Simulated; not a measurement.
# Interface layers in Zr/WSe2/Zr, part 2 of 6

Aim: how does a layer inserted at one face change the conductance of Zr/WSe2/Zr? Both electrodes are Zr hcp(0001); the barrier is WSe2 3R layers (two layers in the relaxed core). In the first transport cell, after relaxation, the nearest pair of electrode and barrier is Zr–Se at 2.79 Å, along the normal, at the lower face and Zr–Se at 2.79 Å, along the normal, at the upper one. Added layers are forced onto the same net, whatever their own spacing. All share a net of side 3.3 Å, which strains the lower electrode by +2.2 % and the barrier by +0.0 %, against typed lattice constants near PBE's. The first steps treat the bulk electrodes alone.

PBE+D3(BJ) DFT, plane waves, PAW files (the session's first sound run).

So far: Starting point; The strained electrode.

**3. Relaxing the interfaces, 14 atoms**

System of this step: Zr/WSe2/Zr. The cell holds 14 atoms: 8 Zr, 4 Se and 2 W. Cell: a = 3.300 Å, b = 3.300 Å, c = 46.935 Å, α = 90.0°, β = 90.0°, γ = 120.0°. Vacuum lies along c.

The starting distances are typed guesses, too rough for a quantity that is exponential in distance. A short slab in vacuum serves: only the barrier and the layers next to it are taken over, and later cells can add or drop layers in the barrier's middle. The dipole correction removes the field that unlike faces would set up across the vacuum. Dispersion is added because the sheets are held by van der Waals forces.

The input, input.yaml:

```yaml
crystal:
  lattice:
    - [3.3, 0.0, 0.0]
    - [-1.65, 2.8578838325, 0.0]
    - [0.0, 0.0, 46.9347089783]
  atoms:
    - { symbol: Zr, position: [0.33333333, 0.66666667, 0.1704495495] }
    - { symbol: Zr, position: [0.0, 0.0, 0.2246905341] }
    - { symbol: Zr, position: [0.33333333, 0.66666667, 0.2789315188] }
    - { symbol: Zr, position: [0.0, 0.0, 0.3331725035] }
    - { symbol: Se, position: [0.0, 0.0, 0.3949604651] }
    - { symbol: W, position: [0.66666667, 0.33333333, 0.4307548705] }
    - { symbol: Se, position: [0.0, 0.0, 0.4665492759] }
    - { symbol: Se, position: [0.66666667, 0.33333333, 0.5334507241] }
    - { symbol: W, position: [0.33333333, 0.66666667, 0.5692451295] }
    - { symbol: Se, position: [0.66666667, 0.33333333, 0.6050395349] }
    - { symbol: Zr, position: [0.66666667, 0.33333333, 0.6668274965] }
    - { symbol: Zr, position: [0.0, 0.0, 0.7210684812] }
    - { symbol: Zr, position: [0.66666667, 0.33333333, 0.7753094659] }
    - { symbol: Zr, position: [0.0, 0.0, 0.8295504505] }
kpoints:
  mp_grid: { grid: [8, 8, 1] }
scf:
  occupations: { method: fermi_dirac, width: 0.1 }
  max_iter: 150
hamiltonian:
  xc: pbe
  dispersion: d3bj
efield:
  axis: 3
  dipole_correction: true
relax:
  f_tol: 0.04
  max_steps: 60
output:
  forces: true
```

Command:

```
> dft run input.yaml --threads 4 --pin off --max-ram 12288MiB --backend cpu --events-out ev --progress --plain --runs-dir out
```

Numbers of over 12 decimals in the logs are rounded to 6 here.

The log of the run:

```text
[...]
Crystal: 14 atoms, lattice volume = 442.642 Å³
Basis set: ecut = 420 eV, 8833 PW (Γ), exchange–correlation on 48×48×640 points (8 copies of the dense FFT grid, shifted against one another)
Bands: 113, of which v1, the nominal top of the filled ones, is band 94 counted from 1 (93 counted from 0)
Symmetry: 6 space group operations
[...]
k-points: 10 of 64 (time reversal used)
[...]
SCF iter   1: F=—  HF=-76123.616809 eV  |F-HF|=—  |Δ(HF+E_count)|=         —  Δρ=7.74e-3  dr2=2.34e1  ethr=1.77e-3  p=0.001 e·Å  D=4.75e-4 V/Å  ΔV_dip=-0.02 eV  dr2_dipole=7.25e-1  V_vac-E_F(+/−)=3.82/3.84 eV  ⟨swp⟩=7.1  Hψ=4020  notcnv=0
efield: sawtooth ramp at fractional position 0.9500 (placed from the atoms, in the widest stretch of the axis that holds none; the zero of the levels goes with the place), width 0.1000; the density the first Hamiltonian is built on has a dipole p = 0.001 e·Å; the dipole correction subtracts the counter field D = 4.75e-4 V/Å, which shifts the + side's vacuum level by -0.02 eV against the − side's; the planar-averaged density in the ramp window peaks in size at 1.2e-4 e/Å³
[...]
SCF iter   2: F=—  HF=-76123.591650 eV  |F-HF|=—  |Δ(HF+E_count)|=   2.52e-2  Δρ=5.98e-3  dr2=1.61e0  ethr=1.77e-3  p=-0.000 e·Å  D=-8.21e-5 V/Å  ΔV_dip=0.00 eV  dr2_dipole=1.61e-4  V_vac-E_F(+/−)=4.11/4.11 eV  ⟨swp⟩=2.9  Hψ=1742  notcnv=0
[...]
SCF iter   7: F=-76123.443076 eV  HF=-76123.443086 eV  |F-HF|=1.07e-5  |Δ(HF+E_count)|=   1.62e-5  Δρ=3.45e-5  dr2=1.76e-5  ethr=2.13e-8  p=-0.000 e·Å  D=-3.93e-6 V/Å  ΔV_dip=0.00 eV  dr2_dipole=1.19e-8  V_vac-E_F(+/−)=4.13/4.13 eV  ⟨swp⟩=3.7  Hψ=4375  notcnv=0
WARN: efield: at this solve's end the planar-averaged density reaches 4.86e-5 e/Å³ inside the ramp window [0.9287, 0.0713] (bound 1e-5 e/Å³); the window's nearer edge stands 4.65 Å from this solve's nearest atom along the axis. Its work functions, free energy, forces, stress, dipole, levels and responses can be off, and this figure does not tell by how much. A short vacuum, a low `basis.ecutwfc` or `basis.ecutrho_ratio` and negative occupations (`scf.occupations.method`) can put density there. See the manual's quickstart, § The vacuum guard
SCF 1 converged in 7 iterations: F = -76123.443076 eV  dr2 = 1.76e-5
[...]
relax step   1: F+E_penalty+E_count = -76123.44307570 eV  Δ(F+E_penalty+E_count) = +0.000e0 eV  max|allowed force component| = 6.285e-1 eV/Å  Δτ_max = 0.0000 Å  (7 SCF iters, dr2 threshold 4.00e-5 eV, accepted)
[...]
SCF iter   1: F=—  HF=-76123.808677 eV  |F-HF|=—  |Δ(HF+E_count)|=         —  Δρ=8.31e-3  dr2=2.23e0  ethr=1.34e-3  p=-0.000 e·Å  D=-3.92e-6 V/Å  ΔV_dip=0.00 eV  dr2_dipole=2.86e-6  V_vac-E_F(+/−)=4.17/4.17 eV  ⟨swp⟩=1.0  Hψ=3675  notcnv=0
efield: sawtooth ramp at fractional position 0.9500 (handed on by an earlier solve), width 0.1000; the density the first Hamiltonian is built on has a dipole p = -0.000 e·Å; the dipole correction subtracts the counter field D = -3.92e-6 V/Å, which shifts the + side's vacuum level by +0.00 eV against the − side's; the planar-averaged density in the ramp window peaks in size at 2.2e-5 e/Å³
[...]
SCF iter   2: F=—  HF=-76123.655322 eV  |F-HF|=—  |Δ(HF+E_count)|=   1.53e-1  Δρ=4.89e-3  dr2=7.40e-1  ethr=1.19e-3  p=0.000 e·Å  D=4.24e-6 V/Å  ΔV_dip=-0.00 eV  dr2_dipole=3.58e-6  V_vac-E_F(+/−)=3.85/3.85 eV  ⟨swp⟩=2.7  Hψ=1779  notcnv=0
[...]
SCF iter   7: F=-76123.599158 eV  HF=-76123.599170 eV  |F-HF|=1.17e-5  |Δ(HF+E_count)|=   1.03e-5  Δρ=3.61e-5  dr2=2.29e-5  ethr=1.31e-8  p=0.000 e·Å  D=2.59e-6 V/Å  ΔV_dip=-0.00 eV  dr2_dipole=1.39e-9  V_vac-E_F(+/−)=4.05/4.05 eV  ⟨swp⟩=5.1  Hψ=3801  notcnv=0
[...]
SCF 2 converged in 7 iterations: F = -76123.599158 eV  dr2 = 2.29e-5
relax step   2: F+E_penalty+E_count = -76123.59915843 eV  Δ(F+E_penalty+E_count) = -1.561e-1 eV  max|allowed force component| = 4.445e-1 eV/Å  Δτ_max = 0.1945 Å  (7 SCF iters, dr2 threshold 2.47e-5 eV, accepted)
SCF iter   1: F=—  HF=-76123.874147 eV  |F-HF|=—  |Δ(HF+E_count)|=         —  Δρ=1.04e-2  dr2=2.19e1  ethr=3.10e-3  p=0.000 e·Å  D=2.59e-6 V/Å  ΔV_dip=-0.00 eV  dr2_dipole=2.88e-6  V_vac-E_F(+/−)=4.05/4.05 eV  ⟨swp⟩=4.8  Hψ=2470  notcnv=0
[...]
SCF iter   8: F=-76123.649577 eV  HF=-76123.649578 eV  |F-HF|=6.80e-7  |Δ(HF+E_count)|=   3.41e-6  Δρ=1.42e-5  dr2=2.36e-6  ethr=6.57e-9  p=0.000 e·Å  D=2.00e-6 V/Å  ΔV_dip=-0.00 eV  dr2_dipole=3.13e-10  V_vac-E_F(+/−)=4.09/4.09 eV  ⟨swp⟩=4.2  Hψ=3327  notcnv=0
[...]
SCF 3 converged in 8 iterations: F = -76123.649577 eV  dr2 = 2.36e-6
relax step   3: F+E_penalty+E_count = -76123.64957687 eV  Δ(F+E_penalty+E_count) = -5.042e-2 eV  max|allowed force component| = 7.630e-2 eV/Å  Δτ_max = 0.1946 Å  (8 SCF iters, dr2 threshold 1.23e-5 eV, accepted)
[...]
relax step   4: F+E_penalty+E_count = -76123.65380492 eV  Δ(F+E_penalty+E_count) = -4.228e-3 eV  max|allowed force component| = 9.303e-2 eV/Å  Δτ_max = 0.1127 Å  (10 SCF iters, accepted)
SCF iter   1: F=—  HF=-76123.656741 eV  |F-HF|=—  |Δ(HF+E_count)|=         —  Δρ=1.14e-3  dr2=3.27e-2  ethr=8.00e-4  p=0.000 e·Å  D=3.36e-6 V/Å  ΔV_dip=-0.00 eV  dr2_dipole=2.16e-7  V_vac-E_F(+/−)=4.10/4.10 eV  ⟨swp⟩=2.0  Hψ=1842  notcnv=0
[...]
SCF iter   8: F=-76123.656052 eV  HF=-76123.656052 eV  |F-HF|=1.01e-8  |Δ(HF+E_count)|=   7.84e-9  Δρ=1.37e-6  dr2=2.22e-8  ethr=5.32e-11  p=0.000 e·Å  D=3.49e-6 V/Å  ΔV_dip=-0.00 eV  dr2_dipole=4.46e-13  V_vac-E_F(+/−)=4.09/4.09 eV  ⟨swp⟩=4.8  Hψ=3522  notcnv=0
[...]
SCF 5 converged in 8 iterations: F = -76123.656052 eV  dr2 = 2.22e-8
relax step   5: F+E_penalty+E_count = -76123.65605190 eV  Δ(F+E_penalty+E_count) = -2.247e-3 eV  max|allowed force component| = 7.285e-3 eV/Å  Δτ_max = 0.0249 Å  (8 SCF iters, accepted)
SCF converged after 8 iterations
Free energy (F): -76123.656052 eV
[...]
Internal energy: -76123.238395 eV  (E = F + TS)
E sigma→0 (E₀):  -76123.447223 eV
Entropy (-TS):   -0.417657 eV (-29.833 meV/atom)
Fermi energy:    8.488047 eV
Dipole field:    D = 0.000004 V/Å  (p = 0.000010 e·Å, saw-weighted, corrected)
Work function:   Φ+ = 4.0940 eV   Φ− = 4.0941 eV
Levels:          The Fermi level and band energies are counted from a zero that moves with the ramp; work functions are not
Vacuum region:   at the solve's end the planar-averaged density reaches 2.02e-5 e/Å³ inside the ramp window [0.9287, 0.0713] (bound 1e-5 e/Å³)
[...]
--- Forces (eV/Å), atoms counted from 1 ---
  atom   1  Zr     0.00000000     0.00000000     0.00042221
  atom   2  Zr     0.00000000    -0.00000000     0.00031866
  atom   3  Zr     0.00000000     0.00000000    -0.00138475
  atom   4  Zr     0.00000000    -0.00000000    -0.00727686
  atom   5  Se     0.00000000    -0.00000000     0.00031611
  atom   6  W      0.00000000     0.00000000    -0.00251660
  atom   7  Se     0.00000000    -0.00000000    -0.00688914
  atom   8  Se     0.00000000    -0.00000000     0.00494045
  atom   9  W      0.00000000     0.00000000     0.00393160
  atom  10  Se     0.00000000    -0.00000000     0.00009595
  atom  11  Zr     0.00000000    -0.00000000     0.00728449
  atom  12  Zr    -0.00000000     0.00000000     0.00158644
  atom  13  Zr     0.00000000    -0.00000000    -0.00042011
  atom  14  Zr     0.00000000     0.00000000    -0.00041127
  max |Σ_I F_I| component: 2.80e-6 eV/Å
--- Relaxed structure (5 steps of the walk, 5 accepted, 0 SCFs on fresh bases) ---
  F+E_penalty+E_count = -76123.65605190 eV   max|allowed force component| = 7.285e-3 eV/Å
  atoms:
    - { symbol: Zr, position: [0.333333, 0.666667, 0.179383] }
    - { symbol: Zr, position: [1.661558285801453e-17, -2.1147105211260586e-17, 0.229883] }
    - { symbol: Zr, position: [0.333333, 0.666667, 0.284900] }
    - { symbol: Zr, position: [1.661558285801453e-17, -2.114710521126059e-17, 0.336908] }
    - { symbol: Se, position: [1.661558285801453e-17, -2.114710521126059e-17, 0.396277] }
    - { symbol: W, position: [0.666667, 0.333333, 0.432600] }
    - { symbol: Se, position: [1.661558285801453e-17, -2.114710521126059e-17, 0.468233] }
    - { symbol: Se, position: [0.666667, 0.333333, 0.531792] }
    - { symbol: W, position: [0.333333, 0.666667, 0.567400] }
    - { symbol: Se, position: [0.666667, 0.333333, 0.603730] }
    - { symbol: Zr, position: [0.666667, 0.333333, 0.663085] }
    - { symbol: Zr, position: [1.661558285801453e-17, -2.1147105211260586e-17, 0.715092] }
    - { symbol: Zr, position: [0.666667, 0.333333, 0.770109] }
    - { symbol: Zr, position: [1.661558285801453e-17, -2.1147105211260586e-17, 0.820609] }
```

It took 49 s on 4 threads of Arm Neoverse V2, shared host; peak memory 1.4 GiB.

Step by step:

```
step  energy less that of the first step (eV)  largest force component (eV/Å)
   1                                   0.0000                          0.6285
   2                                  -0.1561                          0.4445
   3                                  -0.2065                          0.0763
   4                                  -0.2107                          0.0930
   5                                  -0.2130                          0.0073
```

Forces are held to the 6 operations that the run works with; a distortion that breaks them can't arise in this run.

The atoms that moved most (Å):

```
atom     dx     dy      dz  length
Zr14  0.000  0.000  -0.420   0.420
 Zr1  0.000  0.000   0.419   0.419
Zr12  0.000  0.000  -0.281   0.281
 Zr3  0.000  0.000   0.280   0.280
Zr13  0.000  0.000  -0.244   0.244
 Zr2  0.000  0.000   0.244   0.244
Zr11  0.000  0.000  -0.176   0.176
 Zr4  0.000  0.000   0.175   0.175
```

This step gave:

```yaml
free_energy: -76123.6561 eV
fermi_energy: 8.488 eV
```

The largest force component on a free atom ends at 0.0073 eV/Å. At one or more of this run's solves the program warned of density in the dipole ramp over its bound, where dipole, forces and levels can be off.

[end of part 2 of 6]

[Logs are printed without paths, hosts, clocks, repeated set-up lines and the standing remarks that a program may print on its own settings, such as how far it seeks lower states.]

[Hosts, paths, dates, database ids (printed as entryN), source tags and the programs' standing remarks are cut or masked in the printed files.]
